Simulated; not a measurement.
**Quasiparticle gap of CF/CF (chair bilayer)**

How far does one-shot GW move the PBEsol gap of CF/CF (chair bilayer)?

Main program and level: unnamed code; PBEsol, then G0W0 on it, plane waves, PAW.

## 1. The starting structure

The cell holds 8 atoms: 4 C and 4 F. Cell: a = 2.610 Å, b = 2.610 Å, c = 45.600 Å, α = 90.0°, β = 90.0°, γ = 120.0°. Regions: layer 1 (CF), 4 atoms (2 C and 2 F); layer 2 (CF), 4 atoms (2 C and 2 F). Vacuum lies along c.

The start is a generated structure, not a measured one. The Coulomb interaction is cut off across the vacuum.

The logs state that the PAW files were generated under PBE.

## 2. Relaxing the structure

The structure is relaxed first.

This step: DFT, PBEsol-D3(BJ), plane waves, PAW; PAW set soft_1.

File input.yaml:

```yaml
crystal:
  lattice:
    - [2.61, 0.0, 0.0]
    - [-1.305, 2.2603263039, 0.0]
    - [0.0, 0.0, 45.6]
  atoms:
    - { symbol: C, position: [0.3333333333, 0.6666666667, 0.4401315789] }
    - { symbol: C, position: [0.6666666667, 0.3333333333, 0.4291666667] }
    - { symbol: F, position: [0.3333333333, 0.6666666667, 0.4703947368] }
    - { symbol: F, position: [0.6666666667, 0.3333333333, 0.3989035087] }
    - { symbol: C, position: [0.6666666667, 0.3333333333, 0.5708333333] }
    - { symbol: C, position: [0.0, 0.0, 0.5598684211] }
    - { symbol: F, position: [0.6666666667, 0.3333333333, 0.6010964913] }
    - { symbol: F, position: [0.0, 0.0, 0.5296052632] }
  periodic: [true, true, false]
kpoints:
  mp_grid: { grid: [9, 9, 1] }
hamiltonian:
  xc: pbesol
  dispersion: d3bj
  pseudopotentials: { kind: paw, paw: { folder: soft_1 }, xc_functional: pbe }
scf:
  occupations: { method: fermi_dirac, width: 0.02 }
relax:
  f_tol: 0.01
  max_steps: 100
  cell: {}
output:
  write_density: true
  write_potential: true
  elf: true
  volumetric_format: npy
```

Launch:

```bash
$ dft run input.yaml --threads 4 --pin off --max-ram 17510MiB --backend cpu --events-out ev --progress --plain --runs-dir out
```

Numbers of over 12 decimals in the logs are rounded to 6 here.

What it wrote:

```text
Engine: dft, aarch64-unknown-linux-gnu
Pseudopotentials: kind: paw
Pseudopotential: C, paw, valence charge 4, recommended cutoff 420 eV (normal), soft_1/C.paw
Pseudopotential: F, paw, valence charge 7, recommended cutoff 420 eV (normal), soft_1/F.paw
Functional definition: PBEsol
  exchange = pbesol_x
  correlation = pbesol_c
Crystal: 8 atoms, lattice volume = 269.015 Å³
Basis set: ecut = 420 eV, 5391 PW (Γ), exchange–correlation on 36×36×640 points (8 copies of the dense FFT grid, shifted against one another)
Bands: 30, of which v1, the nominal top of the filled ones, is band 22 counted from 1 (21 counted from 0)
Symmetry: 12 space group operations
Space group: P-3m1 (ITA 164), of the structure as read, at distance tolerance 6.5e-5 Å
k-points: 12 of 81
Non-local potential: C, projectors of the file, l = 0: 2, l = 1: 2, l = 2: 1
Non-local potential: F, projectors of the file, l = 0: 2, l = 1: 2, l = 2: 1
PAW form: soft (Blöchl's): semilocal exchange-correlation on the pseudo side does not see the compensation charge
PAW frozen core: C, regenerated for the run's functional, and the local potential with it (the file was generated under x = pbe(κ = 0.804, μ = 0.219515), c = pbe(β = 0.066725))
PAW frozen core: F, regenerated for the run's functional, and the local potential with it (the file was generated under x = pbe(κ = 0.804, μ = 0.219515), c = pbe(β = 0.066725))
PAW one-centre angular grid: C, 110 points (default); XC on 64 Gauss nodes
PAW one-centre angular grid: F, 110 points (default); XC on 64 Gauss nodes
Initial density: superposition of atomic densities (neutral atoms: chi_scale 0, normalization atom)
Initial wavefunctions: pseudopotential atomic-orbital guess
Functional: x = pbesol(κ = 0.804, μ = 0.123457), c = pbesol(β = 0.046)
SCF iter   1: F=—  HF=-4186.275156 eV  |F-HF|=—  |Δ(HF+E_count)|=         —  Δρ=6.16e-2  dr2=4.44e0  ethr=3.10e-3  ⟨swp⟩=11.7  Hψ=2496  notcnv=0
preconditioner: auto → Resta (q_TF=auto, 2.018 Å⁻¹)  ε∞=1.7  [insulator: Δε(μ)=3.477 eV  Ē_g=18.574 eV  σ=0.020 eV  W_gap=1.00  n_scr=28 (ndim 8)  ℏωp=15.0 eV  f_vac=0.738  D(μ)=0.00/eV (n_scr^D=0)  ε∞_Penn≈1.7  vacuum switching on, ρ_ref=2.5e-2 e/Å³]
SCF iter   2: F=—  HF=-4185.092637 eV  |F-HF|=—  |Δ(HF+E_count)|=    1.18e0  Δρ=2.92e-2  dr2=8.17e-1  ethr=3.10e-3  ⟨swp⟩=2.7  Hψ=796  notcnv=0  defer=38
SCF iter   3: F=—  HF=-4184.923280 eV  |F-HF|=—  |Δ(HF+E_count)|=   1.69e-1  Δρ=1.17e-2  dr2=2.21e-1  ethr=1.86e-3  ⟨swp⟩=3.4  Hψ=799  notcnv=0  defer=40
SCF iter   4: F=—  HF=-4184.878425 eV  |F-HF|=—  |Δ(HF+E_count)|=   4.49e-2  Δρ=1.46e-3  dr2=2.28e-3  ethr=5.03e-4  ⟨swp⟩=2.7  Hψ=754  notcnv=0  defer=40
SCF iter   5: F=—  HF=-4184.878248 eV  |F-HF|=—  |Δ(HF+E_count)|=   1.77e-4  Δρ=3.76e-4  dr2=2.89e-4  ethr=5.19e-6  ⟨swp⟩=3.4  Hψ=953  notcnv=0  defer=40
SCF iter   6: F=—  HF=-4184.878222 eV  |F-HF|=—  |Δ(HF+E_count)|=   2.55e-5  Δρ=2.04e-4  dr2=1.31e-4  ethr=6.57e-7  ⟨swp⟩=3.6  Hψ=807  notcnv=0  defer=40
SCF iter   7: F=—  HF=-4184.878206 eV  |F-HF|=—  |Δ(HF+E_count)|=   1.64e-5  Δρ=4.28e-5  dr2=1.86e-6  ethr=2.98e-7  ⟨swp⟩=2.5  Hψ=511  notcnv=0  defer=40
SCF iter   8: F=—  HF=-4184.878283 eV  |F-HF|=—  |Δ(HF+E_count)|=   7.70e-5  Δρ=9.49e-6  dr2=1.20e-7  ethr=4.23e-9  ⟨swp⟩=3.2  Hψ=787  notcnv=0  defer=40
SCF iter   9: F=-4184.878283 eV  HF=-4184.878283 eV  |F-HF|=4.80e-9  |Δ(HF+E_count)|=   8.33e-8  Δρ=2.77e-6  dr2=1.44e-8  ethr=2.27e-10  ⟨swp⟩=13.0  Hψ=3206  notcnv=0
SCF 1 converged in 9 iterations: F = -4184.878283 eV  dr2 = 1.44e-8
  greatest PAW one-centre occupation: 0.933 electrons in one spin orbital (limit 2), on the F atom at site 7 (counted from 0), in its partial waves of l = 0
relax step   1: F+E_penalty+E_count = -4184.87828270 eV  Δ(F+E_penalty+E_count) = +0.000e0 eV  max|allowed force component| = 7.383e-1 eV/Å  Δτ_max = 0.0000 Å  P = -6.775 N/m  Ω = 269.015 Å³  fix = [c, alpha, beta]  reactions: c -0.000 N/m  (9 SCF iters, dr2 threshold 1.00e-7 eV, accepted)
[... from here on, the SCF cycles and remarks between the steps are left out ...]
relax step   2: F+E_penalty+E_count = -4184.93335270 eV  Δ(F+E_penalty+E_count) = -5.507e-2 eV  max|allowed force component| = 2.569e-1 eV/Å  Δτ_max = 0.0315 Å  P = -3.024 N/m  Ω = 265.445 Å³  energy of the carried Pulay correction = +4.511e-3 eV  fix = [c, alpha, beta]  reactions: c -0.000 N/m  (7 SCF iters, dr2 threshold 8.00e-7 eV, accepted)
relax step   3: F+E_penalty+E_count = -4184.94661019 eV  Δ(F+E_penalty+E_count) = -1.326e-2 eV  max|allowed force component| = 1.801e-2 eV/Å  Δτ_max = 0.0264 Å  P = +0.574 N/m  Ω = 262.099 Å³  energy of the carried Pulay correction = +8.794e-3 eV  fix = [c, alpha, beta]  reactions: c +0.000 N/m  (7 SCF iters, dr2 threshold 8.00e-7 eV, accepted)
relax step   4: F+E_penalty+E_count = -4184.94613465 eV  Δ(F+E_penalty+E_count) = +4.755e-4 eV  max|allowed force component| = 1.336e-2 eV/Å  Δτ_max = 0.0046 Å  P = -0.017 N/m  Ω = 262.667 Å³  energy of the carried Pulay correction = +8.064e-3 eV  fix = [c, alpha, beta]  reactions: c -0.000 N/m  (6 SCF iters, dr2 threshold 2.23e-7 eV, accepted)
relax step   5: F+E_penalty+E_count = -4184.94618097 eV  Δ(F+E_penalty+E_count) = -4.632e-5 eV  max|allowed force component| = 3.599e-3 eV/Å  Δτ_max = 0.0019 Å  P = +0.000 N/m  Ω = 262.643 Å³  energy of the carried Pulay correction = +8.094e-3 eV  fix = [c, alpha, beta]  reactions: c +0.000 N/m  (6 SCF iters, dr2 threshold 1.12e-8 eV, accepted)
relax step   6: F+E_penalty+E_count = -4184.93952115 eV  Δ(F+E_penalty+E_count) = +6.660e-3 eV  max|allowed force component| = 3.259e-3 eV/Å  Δτ_max = 0.0000 Å  P = -0.305 N/m  Ω = 262.643 Å³  fix = [c, alpha, beta]  reactions: c -0.000 N/m  stress off target by 3.05e-1 N/m on what of the cell is left free  SCF on the basis re-selected at this cell (its energy is not comparable with the rows above)  (7 SCF iters)
relax step   7: F+E_penalty+E_count = -4184.93994212 eV  Δ(F+E_penalty+E_count) = -4.210e-4 eV  max|allowed force component| = 1.233e-2 eV/Å  Δτ_max = 0.0043 Å  P = +0.005 N/m  Ω = 262.354 Å³  energy of the carried Pulay correction = +3.617e-4 eV  fix = [c, alpha, beta]  reactions: c +0.000 N/m  (6 SCF iters, dr2 threshold 6.29e-8 eV, accepted)
relax step   8: F+E_penalty+E_count = -4184.93994152 eV  Δ(F+E_penalty+E_count) = +5.970e-7 eV  max|allowed force component| = 9.919e-5 eV/Å  Δτ_max = 0.0008 Å  P = -0.000 N/m  Ω = 262.358 Å³  energy of the carried Pulay correction = +3.569e-4 eV  fix = [c, alpha, beta]  reactions: c -0.000 N/m  (6 SCF iters, dr2 threshold 9.50e-9 eV, accepted)
relax step   9: F+E_penalty+E_count = -4184.93962641 eV  Δ(F+E_penalty+E_count) = +3.151e-4 eV  max|allowed force component| = 1.248e-4 eV/Å  Δτ_max = 0.0000 Å  P = -0.006 N/m  Ω = 262.358 Å³  fix = [c, alpha, beta]  reactions: c -0.000 N/m  stress off target by 5.96e-3 N/m on what of the cell is left free  SCF on the basis re-selected at this cell (its energy is not comparable with the rows above)  (6 SCF iters)
basis re-selected at this cell: Δ(F+E_penalty+E_count) = +3.151e-4 eV, ΔP = -0.006 N/m vs the last step (what re-selecting the basis moved, of the pressure what is left beyond the Pulay correction that the steps carried, after the strain that the cell walked since its last selection, with what the two solves' SCF thresholds leave and, on support functions, any second-order correction that the steps lacked; it is no m [...]
WARN: The output density's exchange-correlation potential varies sharply where the density is thin. Do not read a vacuum level from v_tot or v_xc, or from such a field of the output density. On a cell that repeats whose density bears no net charge and no dipole along the vacuum's axis use v_es (v_loc + v_h of the components); under efield.dipole_correction with no amplitude use v_es + v_field, which holds any externa [...]
SCF converged after 6 iterations
Free energy (F): -4184.939626 eV
Harris-Foulkes:  -4184.939626 eV  (|F-HF|=1.75e-10)
Internal energy: -4184.939626 eV  (E = F + TS)
E sigma→0 (E₀):  -4184.939626 eV
Fermi energy:    -6.080538 eV
--- Per-component energies (eV) ---
  E_band       = -766.016235
  E_kinetic    = 1138.645523
  E_local      = -236648.802340  (includes V_loc(G=0)·N_el)
  E_nonlocal   = 441.848001
  E_hartree    = 117620.783862
  E_xc         = -487.863779
  E_vxc        = -619.635496  (∫ρ·V_xc dr)
  E_paw        = -1174.958312  (= ΣΔE_a)
  E_vpaw       = -319.642488  (= ΣTr[D̂ρ^β])
  E_aug_tail   = 0.002751  (compensation charges beyond the density's cutoff)
  E_ewald      = 114925.537150
  E_disp       = -0.386656  (pairwise vdW)
  E_core_change = 0.254173  (= ΣΔE_core)
  E_smearing   = -0.000000  (= −TS)
  E_closure    = 0.000000  (closes the sum)
  Σ components = -4184.939626   (vs F -4184.939626, Δ=0.00e0)
--- Forces (eV/Å), atoms counted from 1 ---
  atom   1  C      0.00000000    -0.00000000    -0.00005287
  atom   2  C      0.00000000     0.00000000    -0.00009228
  atom   3  F      0.00000000     0.00000000    -0.00000088
  atom   4  F     -0.00000000    -0.00000000     0.00012480
  atom   5  C     -0.00000000    -0.00000000     0.00009228
  atom   6  C      0.00000000     0.00000000     0.00005287
  atom   7  F      0.00000000     0.00000000    -0.00012480
  atom   8  F     -0.00000000    -0.00000000     0.00000088
  max |Σ_I F_I| component: 6.94e-18 eV/Å
--- 2D stress c σ (N/m, compression-positive) ---
       -0.005957       0.000000      -0.000000
        0.000000      -0.005957       0.000000
       -0.000000       0.000000      -0.000000
  P = ½ c Tr σ = -0.0060 N/m
--- Band table (eV; the first three rows and the last of 12) ---
  k-point 0: bands = [... 18 lower, -7.5775, -7.5775, -7.5693, -7.5693, -4.6158, -4.3306, -0.1662, -0.1571, ... 4 higher]
  k-point 1: bands = [... 18 lower, -8.3584, -8.3511, -7.8685, -7.8574, -3.9996, -3.7228, -0.0806 (-0.0807°), -0.0515 (-0.0515°), ... 4 higher]
  k-point 2: bands = [... 18 lower, -9.8006, -9.7638, -8.4018, -8.3840, -3.0727, -2.9018, 0.1559 (0.1559°), 0.2940 (0.2940°), ... 4 higher]
  k-point 11: bands = [... 18 lower, -11.3863, -11.3215, -10.7232, -10.7232, 1.4093, 1.4110, 1.4110, 1.4215, ... 4 higher]
  ° read free of the cell's end (the report's vacuum.weakly_bound_levels)
--- Relaxed structure (7 steps of the walk, 7 accepted, 2 SCFs on fresh bases) ---
  F+E_penalty+E_count = -4184.93962641 eV   max|allowed force component| = 1.248e-4 eV/Å   (the final SCF, on the basis selected at the relaxed cell)
  cell:  # Å, volume = 262.3582 Å³
    - [2.577506, 0.0, 0]
    - [-1.288753, 2.232185, 0]
    - [0, 0, 45.6]
  atoms:
    - { symbol: C, position: [0.333333, 0.666667, 0.441099] }
    - { symbol: C, position: [0.666667, 0.333333, 0.430282] }
    - { symbol: F, position: [0.333333, 0.666667, 0.470994] }
    - { symbol: F, position: [0.666667, 0.333333, 0.400381] }
    - { symbol: C, position: [0.666667, 0.333333, 0.569718] }
    - { symbol: C, position: [1.4626756320672913e-19, 1.387778780943006e-17, 0.558901] }
    - { symbol: F, position: [0.666667, 0.333333, 0.599619] }
    - { symbol: F, position: [9.711070334628377e-19, 1.387778780943006e-17, 0.529006] }
```

The job ended after 13 s (4 threads of Arm Neoverse V2, shared host; peak memory 0.6 GiB; 45 s of CPU time).

The steps of the relaxation:

| step | energy less that of the first step (eV) | largest force component (eV/Å) | volume (Å³) |
| --- | --- | --- | --- |
| 1 | 0.0000 | 0.7383 | 269.01 |
| 2 | -0.0551 | 0.2569 | 265.44 |
| 3 | -0.0683 | 0.0180 | 262.10 |
| 4 | -0.0679 | 0.0134 | 262.67 |
| 5 | -0.0679 | 0.0036 | 262.64 |
| 6* | -0.0612 | 0.0033 | 262.64 |
| 7 | -0.0617 | 0.0123 | 262.35 |
| 8 | -0.0617 | 0.0001 | 262.36 |
| 9* | -0.0613 | 0.0001 | 262.36 |

Relaxation steps marked * repeat the geometry before them on a plane-wave basis chosen anew for their cell, so energy and pressure can jump there.

The run keeps the 12 symmetry operations that it works with, so distortions that break them were not tested.

```
cell as run  before  after  change
      a (Å)   2.610  2.578  -1.2 %
      b (Å)   2.610  2.578  -1.2 %
```

The atoms that moved most (Å, along periodic axes as changes of fractional coordinates times the final cell, across vacuum about the mean position):

| atom | dx | dy | dz | length |
| --- | --- | --- | --- | --- |
| F7 | 0.000 | 0.000 | -0.067 | 0.067 |
| F4 | 0.000 | 0.000 | 0.067 | 0.067 |
| C2 | 0.000 | 0.000 | 0.051 | 0.051 |
| C5 | 0.000 | 0.000 | -0.051 | 0.051 |
| C1 | 0.000 | 0.000 | 0.044 | 0.044 |
| C6 | 0.000 | 0.000 | -0.044 | 0.044 |
| F3 | 0.000 | 0.000 | 0.027 | 0.027 |
| F8 | 0.000 | 0.000 | -0.027 | 0.027 |

The program's warnings for this run: xc potential rough in thin density.

## 3. Bands along the symmetry lines

Levels along a band path and on the mesh show where this functional puts the band edges.

This step: DFT, PBEsol, plane waves, PAW; PAW set soft_1.

The cell differs from the one that the last finished run ended in (c 45.600 → 41.400 Å).

File input.yaml:

```yaml
crystal:
  lattice:
    - [2.5775055562, 0.0, 0.0]
    - [-1.2887527781, 2.2321852901, 0.0]
    - [0.0, 0.0, 41.4]
  atoms:
    - { symbol: C, position: [0.3333333333, 0.6666666667, 0.435123484] }
    - { symbol: C, position: [0.6666666667, 0.3333333333, 0.4232093919] }
    - { symbol: F, position: [0.3333333333, 0.6666666667, 0.4680511874] }
    - { symbol: F, position: [0.6666666667, 0.3333333333, 0.3902742307] }
    - { symbol: C, position: [0.6666666667, 0.3333333333, 0.5767906081] }
    - { symbol: C, position: [0.0, 0.0, 0.564876516] }
    - { symbol: F, position: [0.6666666667, 0.3333333333, 0.6097257693] }
    - { symbol: F, position: [0.0, 0.0, 0.5319488126] }
  periodic: [true, true, false]
kpoints:
  mp_grid: { grid: [9, 9, 1] }
  band_path:
    path:
      - [0, 0, 0]
      - [0.5, 0, 0]
      - [0.3333333333333, 0.3333333333333, 0]
      - [0, 0, 0]
    npoints: 10
hamiltonian:
  xc: pbesol
  pseudopotentials: { kind: paw, paw: { folder: soft_1 }, xc_functional: pbe }
scf:
  occupations: { method: fermi_dirac, width: 0.02 }
  n_extra_bands: 6
output:
  eigenvalues: true
  forces: true
  stress: true
  write_density: true
  write_potential: true
  elf: true
  volumetric_format: npy
```

What it wrote:

```text
[...]
Crystal: 8 atoms, lattice volume = 238.194 Å³
Basis set: ecut = 420 eV, 4765 PW (Γ), exchange–correlation on 36×36×576 points (8 copies of the dense FFT grid, shifted against one another)
Bands: 28, of which v1, the nominal top of the filled ones, is band 22 counted from 1 (21 counted from 0)
Symmetry: 12 space group operations
[...]
k-points: 12 of 81
[...]
SCF iter   1: F=—  HF=-4186.013532 eV  |F-HF|=—  |Δ(HF+E_count)|=         —  Δρ=6.62e-2  dr2=4.53e0  ethr=3.10e-3  ⟨swp⟩=11.8  Hψ=2447  notcnv=0
[...]
SCF iter   9: F=-4184.552892 eV  HF=-4184.552892 eV  |F-HF|=7.30e-8  |Δ(HF+E_count)|=   3.28e-7  Δρ=5.01e-6  dr2=9.65e-8  ethr=2.27e-10  ⟨swp⟩=25.4  Hψ=4287  notcnv=0
SCF 1 converged in 9 iterations: F = -4184.552892 eV  dr2 = 9.65e-8
[...]
NSCF: frozen V_eff on 31 k-points
[...]
SCF converged after 9 iterations
Free energy (F): -4184.552892 eV
[...]
Internal energy: -4184.552892 eV  (E = F + TS)
E sigma→0 (E₀):  -4184.552892 eV
Fermi energy:    -6.080775 eV
[...]
--- Forces (eV/Å), atoms counted from 1 ---
  atom   1  C      0.00000000    -0.00000000    -0.00968787
  atom   2  C      0.00000000     0.00000000    -0.01084401
  atom   3  F      0.00000000     0.00000000    -0.00372137
  atom   4  F      0.00000000    -0.00000000    -0.01133476
  atom   5  C      0.00000000    -0.00000000     0.01084401
  atom   6  C      0.00000000     0.00000000     0.00968787
  atom   7  F      0.00000000     0.00000000     0.01133476
  atom   8  F      0.00000000    -0.00000000     0.00372137
  max |Σ_I F_I| component: 3.70e-17 eV/Å
--- 2D stress c σ (N/m, compression-positive) ---
        1.090926       0.000000       0.000000
        0.000000       1.090926       0.000000
        0.000000       0.000000       0.000000
  P = ½ c Tr σ = 1.0909 N/m
--- Band table (eV; the first three rows and the last of 12) ---
  k-point 0: bands = [... 18 lower, -7.5777, -7.5777, -7.5695, -7.5695, -4.6160, -4.3308, -0.1574, -0.1477, ... 2 higher]
  k-point 1: bands = [... 18 lower, -8.3586, -8.3513, -7.8688, -7.8577, -3.9999, -3.7231, -0.0806 (-0.0809°), -0.0514 (-0.0518°), ... 2 higher]
  k-point 2: bands = [... 18 lower, -9.8009, -9.7641, -8.4020, -8.3842, -3.0730, -2.9021, 0.1556 (0.1556°), 0.2937 (0.2937°), ... 2 higher]
  k-point 11: bands = [... 18 lower, -11.3864, -11.3220, -10.7234, -10.7234, 1.4091, 1.4106, 1.4106, 1.4214, ... 2 higher]
  ° read free of the cell's end (the report's vacuum.weakly_bound_levels)
```

It took 2.9 s on 4 threads; peak memory 0.56 GiB.

Reading the cycles: dr2 is the Hartree energy of the density residual (eV), the measure of convergence; HF is the Harris–Foulkes estimate of the energy, which meets the free energy F at convergence.

Numbers from this step:

```
filled bands                    : 22
gap                             : 2.954 eV
valence top at                  : Γ
conduction bottom at            : Γ
least direct gap                : 2.954 eV
cell height                     : 41.4 Å
thickness between outer atoms   : 9.085 Å
ionisation potential (top face) : 7.569 eV
electron affinity (top face)    : 4.616 eV
```

Over mesh and path the gap is 2.954 eV, direct, at k = Γ. The program's warnings for this run: xc potential rough in thin density.

Electronic bands along the path, in eV, zero at the top of the highest nominally filled band:

| point | band 19 | band 20 | band 21 | band 22 | band 23 | band 24 | band 25 | band 26 |
| --- | --- | --- | --- | --- | --- | --- | --- | --- |
| Γ | -0.01 | -0.01 | 0.00 | 0.00 | 2.95 | 3.24 | 7.41 | 7.42 |
| halfway | -2.59 | -2.54 | -0.96 | -0.94 | 4.68 | 4.81 | 7.82 | 7.99 |
| M | -3.73 | -3.70 | -1.51 | -1.48 | 5.33 | 5.35 | 8.84 | 8.87 |
| halfway | -3.88 | -3.84 | -2.30 | -2.28 | 7.30 | 7.37 | 9.08 | 9.18 |
| K | -3.82 | -3.75 | -3.15 | -3.15 | 8.98 | 8.98 | 8.98 | 8.99 |
| halfway | -2.62 | -2.55 | -1.60 | -1.59 | 5.53 | 5.69 | 8.83 | 8.91 |
| Γ | -0.01 | -0.01 | 0.00 | 0.00 | 2.95 | 3.24 | 7.43 | 7.43 |

Valence density in the ca plane at fractional y = 0.333, with atoms of C and F within 0.2 Å of it. It is the smooth field of the valence electrons, not physical close to the nuclei.

Values in units of 1e0 e/Å³, 5 rows by 16 columns, each cell a mean:
```
0.0 0.0 0.0 0.0 0.0 0.0 0.3 3.1 1.1 0.7 0.2 0.0 0.0 0.2 0.7 1.1
0.0 0.0 0.0 0.0 0.0 0.0 0.6 8.1 1.7 0.8 0.1 0.0 0.0 0.1 0.8 1.7
0.0 0.0 0.0 0.0 0.0 0.0 0.2 2.7 1.1 0.7 0.2 0.1 0.0 0.2 0.7 1.1
0.0 0.0 0.0 0.0 0.0 0.0 0.0 0.2 0.4 0.6 0.6 0.1 0.1 0.6 0.6 0.4
0.0 0.0 0.0 0.0 0.0 0.0 0.0 0.2 0.4 0.6 0.5 0.1 0.1 0.6 0.6 0.4
```
Columns run along c (16.0 Å, from fractional 0.21 to 0.60 of the cell), rows up along a (2.6 Å). Atoms in or near the plane, at fractional coordinates: C at (0.42, 0.67), F at (0.39, 0.67), C at (0.58, 0.67).

Electrostatic potential energy in the ca plane at fractional y = 0.333, with atoms of C and F within 0.2 Å of it. With pseudopotentials it is smooth inside the atoms' cores, unlike the true potential.

Ten even steps from '0' (-55 eV) to '9' (0 eV), each cell a mean:
```
99999999999999999997567546889999999999886457
99999999999999999983114003789999999999873004
99999999999999999971002001789999999999871002
99999999999999999984225114789999999999874115
99999999999999999998678656889999999999887568
99999999999999999999998877788899999988877788
99999999999999999999999876788899999988876789
99999999999999999999998877789999999988877788
```
Columns run along c (16.0 Å, from fractional 0.21 to 0.60 of the cell; values clipped at the 3rd and 97th percentile), rows up along a (2.6 Å). Atoms in or near the plane, at fractional coordinates: C at (0.42, 0.67), F at (0.39, 0.67), C at (0.58, 0.67).

(Part 1 of 2 ends here.)

[Paths, hosts, dates, memory and timing lines, banners, echoed tables and standing remarks are left out of the program output.]

[Logs are printed without paths, hosts, clocks, repeated set-up lines and the standing remarks that a program may print on its own settings, such as how far it seeks lower states.]

[Runs of the session that timed out or met a known fault of the program may be left out.]

[Cells called generated may have been cut or substituted from an entry of the Crystallography Open Database or the Materials Project.]

[Hosts, paths, dates, database ids (printed as entryN), source tags and the programs' standing remarks are cut or masked in the printed files.]
